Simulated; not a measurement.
## SiTe2 monolayer (2H): phonons and vibrational spectra

How does SiTe2 monolayer (2H) vibrate, and is this structure a minimum?

Main program and level: unnamed code; DFT PBEsol, scalar-relativistic, plane waves, PAW; PAW set soft_1.

## 1. The starting structure

The cell holds 3 atoms: 1 Si and 2 Te. Cell: a = 3.680 Å, b = 3.680 Å, c = 20.000 Å, α = 90.0°, β = 90.0°, γ = 120.0°. Vacuum lies along c.

## 2. Relaxation

The cell and atoms are relaxed, since residual forces and stress would shift the frequencies.

The program solves this slab on a cell height of its own, 31.0 Å, in place of the one typed.

input.yaml

```yaml
crystal:
  lattice:
    - [3.68, 0.0, 0.0]
    - [-1.84, 3.18697, 0.0]
    - [0.0, 0.0, 20.0]
  atoms:
    - { symbol: Si, position: [0.333333, 0.666667, 0.5] }
    - { symbol: Te, position: [0.666667, 0.333333, 0.59] }
    - { symbol: Te, position: [0.666667, 0.333333, 0.41] }
  periodic: [true, true, false]
kpoints:
  mp_grid: { grid: [15, 15, 1] }
hamiltonian:
  xc: pbesol
  pseudopotentials: { kind: paw, paw: { folder: soft_1 }, xc_functional: pbe }
scf:
  occupations: { method: gaussian, width: 0.1 }
output:
  forces: true
  stress: true
  eigenvalues: true
relax:
  adjacent_minimum: "off"
  f_tol: 0.005
  max_steps: 80
  cell: { stress_2d_tol: 0.02 }
```

Started as:

```bash
$ dft run input.yaml --threads 4 --pin off --max-ram 16384MiB --backend cpu --events-out ev --progress --plain --runs-dir out
```

Numbers of over 12 decimals in the logs are rounded to 6 here.

What it wrote:

```text
Warning: crystal.periodic: the lattice vector that does not repeat stood 0.000° off the slab's normal, 20.000 Å along it as the deck builds it. The run solves the slab on a vector along the normal, 31.000 Å long, with every atom where it was (on the deck's vector they left 16.40 Å outside them, and the widest stretch free of ions among them is 1.80 Å). A fractional position that the run reports is one of the run's ce [...]
Warning: the atoms were moved onto the symmetric positions of the space group found under crystal.symmetry.tolerance 1.0e-5 (fractional; no operation is sought that the atoms, as they stand in a round, miss by more than twice it, and no atom is moved by as much as it), and the run uses the moved positions. Before a round's move an operation carried an atom to 4.91e-6 Å from where it should land, the largest such dist [...]
crystal.periodic: the lattice vector that does not repeat stood 0.000° off the slab's normal, 20.000 Å along it as the deck builds it. The run solves the slab on a vector along the normal, 31.000 Å long, with every atom where it was (on the deck's vector they left 16.40 Å outside them, and the widest stretch free of ions among them is 1.80 Å). A fractional position that the run reports is one of the run's cell, which [...]
Engine: dft, aarch64-unknown-linux-gnu
Pseudopotentials: kind: paw
Pseudopotential: Si, paw, valence charge 4, recommended cutoff 420 eV (normal), soft_1/Si.paw
Pseudopotential: Te, paw, valence charge 16, recommended cutoff 420 eV (normal), soft_1/Te.paw
Functional definition: PBEsol
  exchange = pbesol_x
  correlation = pbesol_c
Crystal: 3 atoms, lattice volume = 363.570 Å³
Basis set: ecut = 420 eV, 7087 PW (Γ), exchange–correlation on 50×50×432 points (8 copies of the dense FFT grid, shifted against one another)
Bands: 22, of which v1, the nominal top of the filled ones, is band 18 counted from 1 (17 counted from 0)
Symmetry: 12 space group operations
Space group: P-6m2 (ITA 187), of the structure as read, at distance tolerance 7.1e-5 Å
k-points: 27 of 225 (time reversal used)
Non-local potential: Si, projectors of the file, l = 0: 2, l = 1: 2, l = 2: 1
Non-local potential: Te, projectors of the file, l = 0: 2, l = 1: 2, l = 2: 2, l = 3: 1
PAW form: soft (Blöchl's): semilocal exchange-correlation on the pseudo side does not see the compensation charge
PAW frozen core: Si, regenerated for the run's functional, and the local potential with it (the file was generated under x = pbe(κ = 0.804, μ = 0.219515), c = pbe(β = 0.066725))
PAW frozen core: Te, regenerated for the run's functional, and the local potential with it (the file was generated under x = pbe(κ = 0.804, μ = 0.219515), c = pbe(β = 0.066725))
PAW one-centre angular grid: Si, 110 points (default); XC on 64 Gauss nodes
PAW one-centre angular grid: Te, 590 points (default); XC on 64 Gauss nodes
Initial density: superposition of atomic densities (neutral atoms: chi_scale 0, normalization atom)
Initial wavefunctions: pseudopotential atomic-orbital guess
Functional: x = pbesol(κ = 0.804, μ = 0.123457), c = pbesol(β = 0.046)
iter 1 solved again at ethr=1.22e-3 eV; its pass at ethr=3.10e-3 eV (dr2=4.40e-1 eV) is discarded
SCF iter   1: F=—  HF=-14423.867491 eV  |F-HF|=—  |Δ(HF+E_count)|=         —  Δρ=9.01e-3  dr2=4.53e-1  ethr=1.22e-3  ⟨swp⟩=1.9  Hψ=5847  notcnv=0
preconditioner: auto → LDOS  [metal: Δε(μ)=0.021 eV  Ē_g=7.970 eV  σ=0.100 eV  W_gap=0.12  n_scr=18 (ndim 8)  ℏωp=7.8 eV  f_vac=0.739  D(μ)=3.45/eV (n_scr^D=12)  β→1.0]
SCF iter   2: F=—  HF=-14423.772054 eV  |F-HF|=—  |Δ(HF+E_count)|=   9.54e-2  Δρ=2.52e-3  dr2=2.29e-2  ethr=1.22e-3  ⟨swp⟩=3.9  Hψ=1230  notcnv=0
SCF iter   3: F=—  HF=-14423.772020 eV  |F-HF|=—  |Δ(HF+E_count)|=   3.38e-5  Δρ=1.08e-3  dr2=1.13e-2  ethr=6.36e-5  ⟨swp⟩=3.2  Hψ=1429  notcnv=0
SCF iter   4: F=—  HF=-14423.770080 eV  |F-HF|=—  |Δ(HF+E_count)|=   1.94e-3  Δρ=3.82e-4  dr2=2.10e-3  ethr=3.14e-5  ⟨swp⟩=3.1  Hψ=1209  notcnv=0  defer=1
SCF iter   5: F=—  HF=-14423.769770 eV  |F-HF|=—  |Δ(HF+E_count)|=   3.10e-4  Δρ=1.19e-4  dr2=2.56e-4  ethr=5.85e-6  ⟨swp⟩=3.0  Hψ=1164  notcnv=0  defer=1
SCF iter   6: F=—  HF=-14423.769728 eV  |F-HF|=—  |Δ(HF+E_count)|=   4.15e-5  Δρ=3.86e-5  dr2=1.70e-5  ethr=7.11e-7  ⟨swp⟩=3.7  Hψ=1282  notcnv=0  defer=2
SCF iter   7: F=—  HF=-14423.769774 eV  |F-HF|=—  |Δ(HF+E_count)|=   4.57e-5  Δρ=9.12e-6  dr2=5.70e-7  ethr=4.73e-8  ⟨swp⟩=3.3  Hψ=1315  notcnv=0  defer=3
SCF iter   8: F=-14423.769774 eV  HF=-14423.769774 eV  |F-HF|=3.31e-8  |Δ(HF+E_count)|=   2.40e-7  Δρ=2.09e-6  dr2=2.75e-8  ethr=2.78e-10  ⟨swp⟩=13.9  Hψ=4093  notcnv=0
SCF 1 converged in 8 iterations: F = -14423.769774 eV  dr2 = 2.75e-8
  greatest PAW one-centre occupation: 0.998 electrons in one spin orbital (limit 2), on the Te atom at site 2 (counted from 0), in its partial waves of l = 2
relax step   1: F+E_penalty+E_count = -14423.76977429 eV  Δ(F+E_penalty+E_count) = +0.000e0 eV  max|allowed force component| = 1.940e-1 eV/Å  Δτ_max = 0.0000 Å  P = -2.532 N/m  Ω = 363.570 Å³  fix = [c, alpha, beta]  reactions: c -0.000 N/m  (8 SCF iters, dr2 threshold 1.00e-7 eV, accepted)
Crystal: 3 atoms, lattice volume = 336.353 Å³
Basis set: ecut = 420 eV, 6517 PW (Γ), exchange–correlation on 50×50×432 points (8 copies of the dense FFT grid, shifted against one another)
Initial density: handed on by an earlier stage of this run
Initial wavefunctions: those handed on with the density
iter 1 solved again at ethr=1.19e-4 eV; its pass at ethr=3.10e-3 eV (dr2=4.29e-2 eV) is discarded
SCF iter   1: F=—  HF=-14423.893510 eV  |F-HF|=—  |Δ(HF+E_count)|=         —  Δρ=2.42e-3  dr2=4.53e-2  ethr=1.19e-4  ⟨swp⟩=3.1  Hψ=5318  notcnv=0
preconditioner: auto → LDOS  [metal: Δε(μ)=0.079 eV  Ē_g=7.993 eV  σ=0.100 eV  W_gap=0.42  n_scr=18 (ndim 8)  ℏωp=8.1 eV  f_vac=0.732  D(μ)=1.86/eV (n_scr^D=8)  β→1.0]
SCF iter   2: F=—  HF=-14423.889229 eV  |F-HF|=—  |Δ(HF+E_count)|=   4.28e-3  Δρ=1.56e-3  dr2=2.68e-2  ethr=1.19e-4  ⟨swp⟩=3.4  Hψ=1460  notcnv=0
SCF iter   3: F=—  HF=-14423.884523 eV  |F-HF|=—  |Δ(HF+E_count)|=   4.71e-3  Δρ=3.72e-4  dr2=7.92e-4  ethr=7.45e-5  ⟨swp⟩=3.7  Hψ=1394  notcnv=0
SCF iter   4: F=—  HF=-14423.884423 eV  |F-HF|=—  |Δ(HF+E_count)|=   9.93e-5  Δρ=7.75e-5  dr2=2.26e-5  ethr=2.20e-6  ⟨swp⟩=3.5  Hψ=1374  notcnv=0
SCF iter   5: F=—  HF=-14423.884476 eV  |F-HF|=—  |Δ(HF+E_count)|=   5.24e-5  Δρ=2.00e-5  dr2=9.40e-7  ethr=6.27e-8  ⟨swp⟩=3.3  Hψ=1285  notcnv=0
[...]
preconditioner: auto → LDOS  [insulator: Δε(μ)=0.104 eV  Ē_g=8.129 eV  σ=0.100 eV  W_gap=0.53  n_scr=18 (ndim 8)  ℏωp=8.2 eV  f_vac=0.735  D(μ)=1.43/eV (n_scr^D=8)  ε∞_Penn≈2.0  β→1.0]
SCF iter   2: F=—  HF=-14423.898429 eV  |F-HF|=—  |Δ(HF+E_count)|=   4.69e-4  Δρ=3.97e-4  dr2=4.11e-3  ethr=1.54e-5  ⟨swp⟩=3.2  Hψ=1004  notcnv=0
SCF iter   3: F=—  HF=-14423.897833 eV  |F-HF|=—  |Δ(HF+E_count)|=   5.95e-4  Δρ=7.20e-5  dr2=5.88e-5  ethr=1.14e-5  ⟨swp⟩=2.9  Hψ=893  notcnv=0
SCF iter   4: F=—  HF=-14423.897875 eV  |F-HF|=—  |Δ(HF+E_count)|=   4.11e-5  Δρ=2.20e-5  dr2=1.12e-6  ethr=1.63e-7  ⟨swp⟩=3.5  Hψ=1220  notcnv=0
iter 5 did not close the SCF: its close was put off until two iterations running show no level that it waits for move by more than its bar (scf_convergence_deferred on its scf_iter line)
SCF iter   5: F=-14423.897875 eV  HF=-14423.897876 eV  |F-HF|=1.37e-7  |Δ(HF+E_count)|=   9.35e-7  Δρ=1.02e-5  dr2=2.47e-7  ethr=8.33e-10  ⟨swp⟩=13.7  Hψ=4273  notcnv=0
SCF iter   6: F=-14423.897875 eV  HF=-14423.897875 eV  |F-HF|=1.23e-9  |Δ(HF+E_count)|=   6.13e-8  Δρ=2.69e-6  dr2=1.70e-8  ethr=6.85e-10  ⟨swp⟩=4.3  Hψ=2715  notcnv=0
SCF 3 converged in 6 iterations: F = -14423.897875 eV  dr2 = 1.70e-8
  greatest PAW one-centre occupation: 0.998 electrons in one spin orbital (limit 2), on the Te atom at site 1 (counted from 0), in its partial waves of l = 2
relax step   3: F+E_penalty+E_count = -14423.89787548 eV  Δ(F+E_penalty+E_count) = -1.340e-2 eV  max|allowed force component| = 5.979e-2 eV/Å  Δτ_max = 0.0074 Å  P = +0.065 N/m  Ω = 327.703 Å³  energy of the carried Pulay correction = +1.518e-3 eV  fix = [c, alpha, beta]  reactions: c +0.000 N/m  (6 SCF iters, dr2 threshold 3.00e-7 eV, accepted)
[...]
relax step   4: F+E_penalty+E_count = -14423.89830175 eV  Δ(F+E_penalty+E_count) = -4.263e-4 eV  max|allowed force component| = 2.480e-2 eV/Å  Δτ_max = 0.0157 Å  P = -0.005 N/m  Ω = 329.431 Å³  energy of the carried Pulay correction = +1.438e-3 eV  fix = [c, alpha, beta]  reactions: c -0.000 N/m  (5 SCF iters, dr2 threshold 2.23e-7 eV, accepted)
[...]
relax step   5: F+E_penalty+E_count = -14423.89845330 eV  Δ(F+E_penalty+E_count) = -1.516e-4 eV  max|allowed force component| = 4.792e-3 eV/Å  Δτ_max = 0.0042 Å  P = -0.013 N/m  Ω = 329.064 Å³  energy of the carried Pulay correction = +1.455e-3 eV  fix = [c, alpha, beta]  reactions: c -0.000 N/m  (5 SCF iters, dr2 threshold 3.84e-8 eV, accepted)
Basis set: ecut = 420 eV, 6409 PW (Γ), exchange–correlation on 48×48×432 points (8 copies of the dense FFT grid, shifted against one another)
Initial wavefunctions: pseudopotential atomic-orbital guess (no wavefunctions were taken with the density)
iter 1 solved again at ethr=2.00e-6 eV; its pass at ethr=3.10e-3 eV (dr2=7.21e-4 eV) is discarded
SCF iter   1: F=—  HF=-14423.897122 eV  |F-HF|=—  |Δ(HF+E_count)|=         —  Δρ=4.60e-5  dr2=1.44e-6  ethr=2.00e-6  ⟨swp⟩=5.3  Hψ=7056  notcnv=0
eigensolver tolerance schedule: the retry pair's looser diagonalisation over-reported the residual by 499.44 of it (diagonalisation noise at 0.48 of the residual, at the tolerance the schedule requests for it); recorded, not acted on — ethr = c·dr2/N_el stays at c = 1.0e-1
preconditioner: auto → LDOS  [metal: Δε(μ)=0.076 eV  Ē_g=8.141 eV  σ=0.100 eV  W_gap=0.40  n_scr=18 (ndim 8)  ℏωp=8.2 eV  f_vac=0.736  D(μ)=1.82/eV (n_scr^D=8)  β→1.0]
SCF iter   2: F=—  HF=-14423.897164 eV  |F-HF|=—  |Δ(HF+E_count)|=   4.22e-5  Δρ=1.19e-5  dr2=4.09e-7  ethr=4.00e-9  ⟨swp⟩=4.8  Hψ=1789  notcnv=0
SCF iter   3: F=—  HF=-14423.897164 eV  |F-HF|=—  |Δ(HF+E_count)|=   1.72e-7  Δρ=3.71e-6  dr2=9.93e-8  ethr=1.14e-9  ⟨swp⟩=2.9  Hψ=1211  notcnv=0
SCF iter   4: F=—  HF=-14423.897164 eV  |F-HF|=—  |Δ(HF+E_count)|=   1.13e-8  Δρ=9.57e-7  dr2=2.95e-9  ethr=2.76e-10  ⟨swp⟩=3.9  Hψ=1259  notcnv=0
SCF iter   5: F=—  HF=-14423.897164 eV  |F-HF|=—  |Δ(HF+E_count)|=  7.62e-10  Δρ=2.36e-7  dr2=3.23e-10  ethr=8.19e-12  ⟨swp⟩=3.0  Hψ=1204  notcnv=0
SCF iter   6: F=—  HF=-14423.897164 eV  |F-HF|=—  |Δ(HF+E_count)|=   2.41e-9  Δρ=5.32e-8  dr2=1.16e-11  ethr=1.00e-12  ⟨swp⟩=3.5  Hψ=1380  notcnv=0
SCF iter   7: F=-14423.897164 eV  HF=-14423.897164 eV  |F-HF|=9.28e-11  |Δ(HF+E_count)|=  7.48e-10  Δρ=1.08e-8  dr2=2.34e-13  ethr=1.00e-12  ⟨swp⟩=15.4  Hψ=4649  notcnv=0
SCF 6 converged in 7 iterations: F = -14423.897164 eV  dr2 = 2.34e-13
relax step   6: F+E_penalty+E_count = -14423.89716423 eV  Δ(F+E_penalty+E_count) = +1.289e-3 eV  max|allowed force component| = 4.970e-3 eV/Å  Δτ_max = 0.0000 Å  P = -0.020 N/m  Ω = 329.064 Å³  fix = [c, alpha, beta]  reactions: c -0.000 N/m  stress off target by 2.00e-2 N/m on what of the cell is left free  SCF on the basis re-selected at this cell (its energy is not comparable with the rows above)  (7 SCF iters)
basis re-selected at this cell: Δ(F+E_penalty+E_count) = +1.289e-3 eV, ΔP = -0.007 N/m vs the last step (what re-selecting the basis moved, of the pressure what is left beyond the Pulay correction that the steps carried, after the strain that the cell walked since its last selection, with what the two solves' SCF thresholds leave and, on support functions, any second-order correction that the steps lacked; it is no measure of the basis error at this ecutwfc). The dense FFT grid was sized anew with the basis: this SCF ran on 24×24×216 points, the steps before it on 25×25×216, so part of this shift can come from that change (see relax.cell in the input reference). [rest of the remark cut]
SCF converged after 7 iterations
Free energy (F): -14423.897164 eV
Harris-Foulkes:  -14423.897164 eV  (|F-HF|=9.28e-11)
Internal energy: -14423.888068 eV  (E = F + TS)
E sigma→0 (E₀):  -14423.892616 eV
Entropy (-TS):   -0.009096 eV (-3.032 meV/atom)
Fermi energy:    -4.723317 eV
--- Per-component energies (eV) ---
  E_band       = -991.578185
  E_kinetic    = 385.387498
  E_local      = -65069.411612  (includes V_loc(G=0)·N_el)
  E_nonlocal   = 157.519965
  E_hartree    = 32288.389737
  E_xc         = -299.806492
  E_vxc        = -252.513490  (∫ρ·V_xc dr)
  E_paw        = -9681.829344  (= ΣΔE_a)
  E_vpaw       = -789.340217  (= ΣTr[D̂ρ^β])
  E_aug_tail   = 0.000219  (compensation charges beyond the density's cutoff)
  E_ewald      = 27795.080778
  E_core_change = 0.781183  (= ΣΔE_core)
  E_smearing   = -0.009096  (= −TS)
  E_closure    = -0.000000  (closes the sum)
  Σ components = -14423.897164   (vs F -14423.897164, Δ=0.00e0)
--- Forces (eV/Å), atoms counted from 1 ---
  atom   1  Si     0.00000000     0.00000000    -0.00000000
  atom   2  Te    -0.00000000    -0.00000000     0.00497040
  atom   3  Te    -0.00000000    -0.00000000    -0.00497040
  max |Σ_I F_I| component: 3.79e-16 eV/Å
--- 2D stress c σ (N/m, compression-positive) ---
       -0.019981      -0.000000       0.000000
        0.000000      -0.019981       0.000000
        0.000000       0.000000      -0.000000
  P = ½ c Tr σ = -0.0200 N/m
--- Band table (eV; the first three rows and the last of 27) ---
  k-point 0: bands = [... 14 lower, -4.0051, -4.0051, -3.5486, -2.8408, -2.8408, -1.0017, -1.0017, -0.7277]
  k-point 1: bands = [... 14 lower, -4.8145, -4.1926, -3.4128, -3.2445, -2.9689, -1.2440 (-1.2440°), -0.8348, -0.6052]
  k-point 2: bands = [... 14 lower, -6.1052, -4.6230, -4.6110, -3.2958, -3.1010, -1.7752, -0.5155, -0.3772]
  k-point 26: bands = [... 14 lower, -9.4573, -8.2745, -8.2629, -5.3942, -5.2752, -4.0312, -1.2543, 0.5849]
  ° read free of the cell's end (the report's vacuum.weakly_bound_levels)
--- Relaxed structure (5 steps of the walk, 5 accepted, 1 SCFs on fresh bases) ---
  F+E_penalty+E_count = -14423.89716423 eV   max|allowed force component| = 4.970e-3 eV/Å   (the final SCF, on the basis selected at the relaxed cell)
  cell:  # Å, volume = 329.0640 Å³
    - [3.501016, 0.0, 0]
    - [-1.750508, 3.031968, 0]
    - [0, 0, 31.0]
  atoms:
    - { symbol: Si, position: [0.333333, 0.666667, 0.322581] }
    - { symbol: Te, position: [0.666667, 0.333333, 0.384129] }
    - { symbol: Te, position: [0.666667, 0.333333, 0.261033] }
```

The job ended after 38 s (4 threads of Arm Neoverse V1, shared host; peak memory 0.7 GiB; 2.4 min of CPU time).

The steps of the relaxation:

```tsv
step	energy less that of the first step (eV)	largest force component (eV/Å)	volume (Å³)
1	0.0000	0.1941	363.57
2	-0.1147	0.2046	336.35
3	-0.1281	0.0598	327.70
4	-0.1285	0.0248	329.43
5	-0.1287	0.0048	329.06
6*	-0.1274	0.0050	329.06
```

Relaxation steps marked * repeat the geometry before them on a plane-wave basis chosen anew for their cell, so energy and pressure can jump there.

The run keeps the 12 symmetry operations that it works with, so distortions that break them were not tested.

```tsv
cell as run	before	after	change
a (Å)	3.680	3.501	-4.9 %
b (Å)	3.680	3.501	-4.9 %
```

The atoms that moved most (Å, along periodic axes as changes of fractional coordinates times the final cell, across vacuum about the mean position):

```tsv
atom	dx	dy	dz	length
Te2	0.000	0.000	0.108	0.108
Te3	0.000	0.000	-0.108	0.108
```

Final coordinates:

```xyz
3
Lattice="3.5010 0.0000 0.0000 -1.7505 3.0320 0.0000 0.0000 0.0000 31.0000" Properties=species:S:1:pos:R:3
Si    0.0000    2.0213   10.0000
Te    1.7505    1.0107   11.9080
Te    1.7505    1.0107    8.0920
```

This step gave:

```
gap on the k-mesh : 0 eV
area per atom     : 3.538 Å²
```

The relaxation ends with a largest force component of 0.0050 eV/Å.

(Continued in part 2 of 3.)

[Logs are printed without paths, hosts, clocks, repeated set-up lines and the standing remarks that a program may print on its own settings, such as how far it seeks lower states.]

[Hosts, paths, dates, database ids (printed as entryN), source tags and the programs' standing remarks are cut or masked in the printed files.]
